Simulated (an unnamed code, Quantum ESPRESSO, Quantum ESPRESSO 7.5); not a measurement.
# Evanescent states of RbCl, rock salt type, lattice constant set to 6.776 Å

Wanted: the complex band structure of RbCl, rock salt type, lattice constant set to 6.776 Å, as for a tunnel barrier.

Method: plane-wave DFT, LDA, GBRV ultrasoft pseudopotentials (cross-check by the unnamed code with PAW datasets), in Quantum ESPRESSO 7.5.

The structure was built from a prototype and need not be the compound's stable phase.

### Step 1. Starting point

It takes space group Fm-3m (No. 225, cubic). Conventional cell: a = 6.776 Å, b = 6.776 Å, c = 6.776 Å, α = 90.00°, β = 90.00°, γ = 90.00°. Nearest to Rb lie 6 Cl at 3.39 Å. Nearest to Cl lie 6 Rb at 3.39 Å. Farther neighbours and most contacts between anions are not listed.

### Step 2. Ground state

pwcond needs a cell whose third axis lies along the current and stands perpendicular to the other two.

The input, scf.in:

```
&control
  prefix = 'scf'
  outdir = './out'
  pseudo_dir = './pseudo'
  calculation = 'scf'
  tprnfor = .true.
/
&system
  ibrav = 0
  nat = 4
  ntyp = 2
  ecutwfc = 40
  ecutrho = 200
  occupations = 'fixed'
  nbnd = 20
/
&electrons
  conv_thr = 1e-09
  mixing_beta = 0.6
  electron_maxstep = 120
/
ATOMIC_SPECIES
  Rb  85.4678  rb_lda_v1.uspp.F.UPF
  Cl  35.4500  cl_lda_v1.4.uspp.F.UPF
CELL_PARAMETERS angstrom
  4.79135554932005 0.00000000000000 0.00000000000000
  0.00000000000000 4.79135554932005 0.00000000000000
  0.00000000000000 0.00000000000000 6.77600000000000
ATOMIC_POSITIONS crystal
  Rb  0.000000000000 0.000000000000 0.000000000000
  Cl  0.500000000000 0.500000000000 0.000000000000
  Rb  0.500000000000 0.500000000000 0.500000000000
  Cl  0.000000000000 0.000000000000 0.500000000000
K_POINTS automatic
  6 6 4 0 0 0
```

The run is started by

```
OMP_NUM_THREADS=1 mpirun -n 2 pw.x -nk 2 -in scf.in > scf.out
```

What it wrote:

```text
Program PWSCF v.7.5 starts
[citation notice left out]

     Parallel version (MPI & OpenMP), running on       2 processor cores
     Number of MPI processes:                 2
     Threads/MPI process:                     1

     MPI processes distributed on     1 nodes
[...]
Current dimensions of program PWSCF are:
     Max number of different atomic species (ntypx) = 10
     Max number of k-points (npk) =  40000
     Max angular momentum in pseudopotentials (lmaxx) =  4
     Found identity + ( -0.5000 -0.5000 -0.5000) symmetry
     This is a supercell, fractional translations are disabled
     Message from routine setup:
     using ibrav=0 with symmetry is DISCOURAGED, use correct ibrav instead

     K-points division:     npool     =       2
     Subspace diagonalization in iterative solution of the eigenvalue problem:
     a serial algorithm will be used

     G-vector sticks info
     --------------------
     sticks:   dense  smooth     PW     G-vecs:    dense   smooth      PW
     Sum        1305    1041    305                50193    35939    5765

     Using Slab Decomposition

     bravais-lattice index     =            0
     lattice parameter (alat)  =       9.0543  a.u.
     unit-cell volume          =    1049.7522 (a.u.)^3
     number of atoms/cell      =            4
     number of atomic types    =            2
     number of electrons       =        32.00
     number of Kohn-Sham states=           20
     kinetic-energy cutoff     =      40.0000  Ry
     charge density cutoff     =     200.0000  Ry
     scf convergence threshold =      1.0E-09
     mixing beta               =       0.6000
     number of iterations used =            8  plain     mixing
     Exchange-correlation=  SLA  PZ   NOGX NOGC
                           (   1   1   0   0   0   0   0)

     celldm(1)=   9.054350  celldm(2)=   0.000000  celldm(3)=   0.000000
     celldm(4)=   0.000000  celldm(5)=   0.000000  celldm(6)=   0.000000

     crystal axes: (cart. coord. in units of alat)
               a(1) = (   1.000000   0.000000   0.000000 )
               a(2) = (   0.000000   1.000000   0.000000 )
               a(3) = (   0.000000   0.000000   1.414214 )

     reciprocal axes: (cart. coord. in units 2 pi/alat)
               b(1) = (  1.000000  0.000000  0.000000 )
               b(2) = (  0.000000  1.000000  0.000000 )
               b(3) = (  0.000000  0.000000  0.707107 )

     PseudoPot. # 1 for Rb read from file:
     ./pseudo/rb_lda_v1.uspp.F.UPF
     Pseudo is Ultrasoft + core correction, Zval =  9.0
     Generated by new atomic code, or converted to UPF format
     Using radial grid of  881 points,  6 beta functions with:
                l(1) =   0
                l(2) =   0
                l(3) =   1
                l(4) =   1
                l(5) =   2
                l(6) =   2
     Q(r) pseudized with  8 coefficients,  rinner =    1.900   1.900   1.900
                                                       1.900   1.900

     PseudoPot. # 2 for Cl read from file:
     ./pseudo/cl_lda_v1.4.uspp.F.UPF
     Pseudo is Ultrasoft + core correction, Zval =  7.0
     Generated by new atomic code, or converted to UPF format
     Using radial grid of  909 points,  6 beta functions with:
                l(1) =   0
                l(2) =   0
                l(3) =   1
                l(4) =   1
                l(5) =   2
                l(6) =   2
     Q(r) pseudized with  8 coefficients,  rinner =    1.300   1.300   1.300
                                                       1.300   1.300

     atomic species   valence    mass     pseudopotential
     Rb                9.00    85.46780     Rb( 1.00)
     Cl                7.00    35.45000     Cl( 1.00)

     16 Sym. Ops., with inversion, found

   Cartesian axes

     site n.     atom                  positions (alat units)
         1        Rb     tau(   1) = (   0.0000000   0.0000000   0.0000000  )
         2        Cl     tau(   2) = (   0.5000000   0.5000000   0.0000000  )
         3        Rb     tau(   3) = (   0.5000000   0.5000000   0.7071068  )
         4        Cl     tau(   4) = (   0.0000000   0.0000000   0.7071068  )

     number of k points=    30
                       cart. coord. in units 2pi/alat
        k(    1) = (   0.0000000   0.0000000   0.0000000), wk =   0.0138889
        k(    2) = (   0.0000000   0.0000000   0.1767767), wk =   0.0277778
        k(    3) = (   0.0000000   0.0000000  -0.3535534), wk =   0.0138889
        k(    4) = (   0.0000000   0.1666667   0.0000000), wk =   0.0555556
        k(    5) = (   0.0000000   0.1666667   0.1767767), wk =   0.1111111
        k(    6) = (   0.0000000   0.1666667  -0.3535534), wk =   0.0555556
        k(    7) = (   0.0000000   0.3333333   0.0000000), wk =   0.0555556
        k(    8) = (   0.0000000   0.3333333   0.1767767), wk =   0.1111111
        k(    9) = (   0.0000000   0.3333333  -0.3535534), wk =   0.0555556
        k(   10) = (   0.0000000  -0.5000000   0.0000000), wk =   0.0277778
[...]
k(   30) = (  -0.5000000  -0.5000000  -0.3535534), wk =   0.0138889

     Dense  grid:    50193 G-vectors     FFT dimensions: (  45,  45,  60)

     Smooth grid:    35939 G-vectors     FFT dimensions: (  40,  40,  54)

     Estimated max dynamical RAM per process >     132.88 MB

     Estimated total dynamical RAM >     253.51 MB

     Initial potential from superposition of free atoms

     starting charge      30.9912, renormalised to      32.0000

     negative rho (up, down):  1.622E-01 0.000E+00
     Starting wfcs are   28 randomized atomic wfcs

     total cpu time spent up to now is        1.7 secs

     per-process dynamical memory:    61.8 Mb

     Self-consistent Calculation

     iteration #  1     ecut=    40.00 Ry     beta= 0.60
     Davidson diagonalization with overlap
     ethr =  1.00E-02,  avg # of iterations =  2.8

     Threshold (ethr) on eigenvalues was too large:
     Diagonalizing with lowered threshold

     Davidson diagonalization with overlap
     ethr =  4.73E-04,  avg # of iterations =  1.7

     negative rho (up, down):  1.563E-01 0.000E+00

     total cpu time spent up to now is        3.9 secs

     total energy              =    -173.62386288 Ry
     estimated scf accuracy    <       0.15639088 Ry

     iteration #  2     ecut=    40.00 Ry     beta= 0.60
[...]
negative rho (up, down):  1.567E-01 0.000E+00

[...]
total energy              =    -173.65955656 Ry
     estimated scf accuracy    <       0.01780224 Ry

     iteration #  3     ecut=    40.00 Ry     beta= 0.60
[...]
negative rho (up, down):  1.569E-01 0.000E+00

[...]
total energy              =    -173.66261201 Ry
     estimated scf accuracy    <       0.00102341 Ry

     iteration #  4     ecut=    40.00 Ry     beta= 0.60
[...]
negative rho (up, down):  1.567E-01 0.000E+00

[...]
total energy              =    -173.66269157 Ry
     estimated scf accuracy    <       0.00007615 Ry

     iteration #  5     ecut=    40.00 Ry     beta= 0.60
[...]
negative rho (up, down):  1.565E-01 0.000E+00

[...]
total energy              =    -173.66269980 Ry
     estimated scf accuracy    <       0.00000238 Ry

     iteration #  6     ecut=    40.00 Ry     beta= 0.60
[...]
negative rho (up, down):  1.564E-01 0.000E+00

[...]
total energy              =    -173.66270153 Ry
     estimated scf accuracy    <       0.00000043 Ry

     iteration #  7     ecut=    40.00 Ry     beta= 0.60
[...]
negative rho (up, down):  1.564E-01 0.000E+00

[...]
total energy              =    -173.66270156 Ry
     estimated scf accuracy    <       0.00000003 Ry

     iteration #  8     ecut=    40.00 Ry     beta= 0.60
[...]
negative rho (up, down):  1.564E-01 0.000E+00

[...]
total energy              =    -173.66270157 Ry
     estimated scf accuracy    <          4.5E-09 Ry

     iteration #  9     ecut=    40.00 Ry     beta= 0.60
[...]
negative rho (up, down):  1.564E-01 0.000E+00

[...]
End of self-consistent calculation

          k = 0.0000 0.0000 0.0000 (  4501 PWs)   bands (ev):

   -23.8273 -23.8137 -11.6103 -11.5662  -8.0726  -7.9511  -7.9511  -7.8728
    -7.8728  -7.8728  -0.1060   0.1272   0.1272   0.2388   0.2388   0.2388
     4.5401   6.1474   7.5511   7.8859

          k = 0.0000 0.0000 0.1768 (  4474 PWs)   bands (ev):

   -23.8252 -23.8156 -11.6163 -11.5857  -8.0022  -7.9396  -7.9396  -7.8841
    -7.8841  -7.8603  -0.2028   0.0119   0.1364   0.1364   0.2146   0.2146
     4.9653   6.3168   6.8740   7.4773

          k = 0.0000 0.0000-0.3536 (  4442 PWs)   bands (ev):

   -23.8204 -23.8203 -11.6136 -11.6136  -7.9118  -7.9118  -7.9117  -7.9117
    -7.8896  -7.8896  -0.2461  -0.2461   0.1681   0.1681   0.1681   0.1681
     5.8627   5.8627   6.8008   6.8008

          k = 0.0000 0.1667 0.0000 (  4466 PWs)   bands (ev):

   -23.8254 -23.8137 -11.6170 -11.5788  -8.0566  -7.9394  -7.9368  -7.8834
    -7.8713  -7.8680  -0.0860  -0.0120   0.0590   0.0807   0.1737   0.2150
     4.9381   6.4581   7.6740   7.9816

          k = 0.0000 0.1667 0.1768 (  4482 PWs)   bands (ev):

   -23.8237 -23.8153 -11.6238 -11.5973  -7.9903  -7.9292  -7.9263  -7.8811
    -7.8788  -7.8661  -0.2236  -0.0856   0.0304   0.0873   0.1326   0.1525
     5.3383   6.6121   7.1731   7.5813

          k = 0.0000 0.1667-0.3536 (  4480 PWs)   bands (ev):

   -23.8194 -23.8194 -11.6230 -11.6230  -7.9050  -7.9050  -7.9035  -7.9035
    -7.8853  -7.8853  -0.2967  -0.2967   0.0716   0.0716   0.1127   0.1127
     6.1879   6.1879   7.0521   7.0521

[...]
highest occupied, lowest unoccupied level (ev):     0.2388    4.5401

!    total energy              =    -173.66270157 Ry
     estimated scf accuracy    <          8.9E-10 Ry

     The total energy is the sum of the following terms:
     one-electron contribution =     -47.37196597 Ry
     hartree contribution      =      33.14841932 Ry
     xc contribution           =     -44.89783964 Ry
     ewald contribution        =    -114.54131528 Ry

     convergence has been achieved in   9 iterations

     negative rho (up, down):  1.564E-01 0.000E+00

     Forces acting on atoms (cartesian axes, Ry/au):

     atom    1 type  1   force =     0.00000000    0.00000000    0.00000000
     atom    2 type  2   force =     0.00000000    0.00000000    0.00000000
     atom    3 type  1   force =     0.00000000    0.00000000    0.00000000
     atom    4 type  2   force =     0.00000000    0.00000000    0.00000000

     Total force =     0.000000     Total SCF correction =     0.000000

[...]
=------------------------------------------------------------------------------=
   JOB DONE.
=------------------------------------------------------------------------------=
```

Wall time 16 s (2 MPI ranks of Intel Xeon 6975P-C (Granite Rapids), shared host); peak memory 0.22 GiB.

Numbers from this step:

| Item | Value |
| --- | --- |
| free energy | -2362.8014 eV |
| valence top, on the run's zero | 0.2388 eV |
| conduction bottom, on the run's zero | 4.540 eV |
| gap by band count | 4.301 eV |

The program's own clock; routines nest. Time by routine:

| routine | wall time (s) | calls |
| --- | --- | --- |
| PWSCF | 14.81 | 1 |
| electrons | 12.85 | 1 |
| c_bands | 8.91 | 10 |
| cegterg | 7.6 | 150 |
| h_psi | 6.17 | 560 |
| fftw | 5.07 | 18700 |
| vloc_psi | 5.06 | 560 |
| sum_band | 2.77 | 10 |
| init_run | 1.56 | 1 |
| newd | 1.19 | 10 |
| calbec | 0.84 | 770 |
| wfcinit | 0.65 | 1 |
| h_psi:calbec | 0.56 | 560 |
| s_psi | 0.49 | 560 |

The run needed 9 iterations to bring the estimated error under 1e-09 Ry.

(Part 1 of 4 ends here.)

[Logs are printed without paths, hosts, clocks, repeated set-up lines and the standing remarks that a program may print on its own settings, such as how far it seeks lower states.]

[Hosts, paths, dates, database ids (printed as entryN), source tags and the programs' standing remarks are cut or masked in the printed files.]

[Maps of the electrostatic potential energy from the unnamed code leave out the sawtooth potential of an applied field or a dipole correction, so their vacuum need not be flat; planar profiles and work functions include it.]
